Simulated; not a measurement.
## BiBr3 bilayer, AB: gap against applied field, fitted and tested on a withheld row

System: BiBr3 bilayer, AB, 12 Br and 4 Bi in the cell. Cell as run: a = 7.158, b = 7.158, c = 27.757 Å, angles 90.0, 90.0, 120.0°, 16 atoms. From the study “BiBr3 bilayer (AB) in a perpendicular field”.

Method: plane-wave DFT, PBE-D3(BJ), built-in PAW; response to a field along the normal, atoms held. The program's warnings: xc potential rough in thin density. Semilocal functionals give gaps that are too small, and excitons are not included. Spin-orbit coupling is left out, which matters for the bands of elements this heavy.

The smaller of the gaps on the path and on the k-mesh, counted as 0 under 0.03 eV.

Results; the value marked ? is withheld:

```
applied field (V/Å)  gap (eV)
              -0.25    2.5603
              -0.03    2.8540
                  0    2.8627
               0.03    2.8540
               0.15    2.7085
               0.25         ?
```

Q: What gap should the row at applied field = 0.25 V/Å hold? Fit a suitable law to the other rows.

**Law.** A field shifts band edges to first order where they sit on different layers and to second order through mixing, so the gap is fitted as a parabola in the field. In symbols, E_g = c0 + c1 F + c2 F², with gap in eV.

**Fit.** Least squares on 5 rows gives c0 = 2.85994, c1 = -0.175436 and c2 = -5.50381.

```
applied field (V/Å)  computed      fit  computed − fit
              -0.25    2.5603  2.55981         0.00049
              -0.03    2.8540  2.86025        -0.00625
                  0    2.8627  2.85994         0.00276
               0.03    2.8540  2.84972         0.00428
               0.15    2.7085  2.70979        -0.00129
```

The linear term is -0.175 eV per V/Å and the quadratic one -5.5 eV per (V/Å)².

**Prediction.** At applied field = 0.25 V/Å the law predicts 2.47209 eV. The computed value is 2.5603 eV, 0.08821 above the prediction (3.6 % of it). The row lies beyond the fitted rows, so this is an extrapolation. The miss is 24 times the rms residual of the fit, 0.00366.

So the prediction fails: the law follows the fitted rows but not this one.

Measured cost of this study's runs, whether or not they are used above (PBE-D3(BJ), BiBr3, 16 atoms, k-mesh 12×12×1, cutoff 420 eV), all on 4 threads of Arm Neoverse V1, shared host:

| run | runs | wall time |
| --- | --- | --- |
| SCF, bands and DOS | 2 | 4.3 to 4.5 min each |
| SCF and bands | 4 | 3.9 to 4 min each |

[Logs are printed without paths, hosts, clocks, repeated set-up lines and the standing remarks that a program may print on its own settings, such as how far it seeks lower states.]

[Hosts, paths, dates, database ids (printed as entryN), source tags and the programs' standing remarks are cut or masked in the printed files.]

[Maps of the electrostatic potential energy from the program leave out the sawtooth potential of an applied field or a dipole correction, so their vacuum need not be flat; planar profiles and work functions include it.]
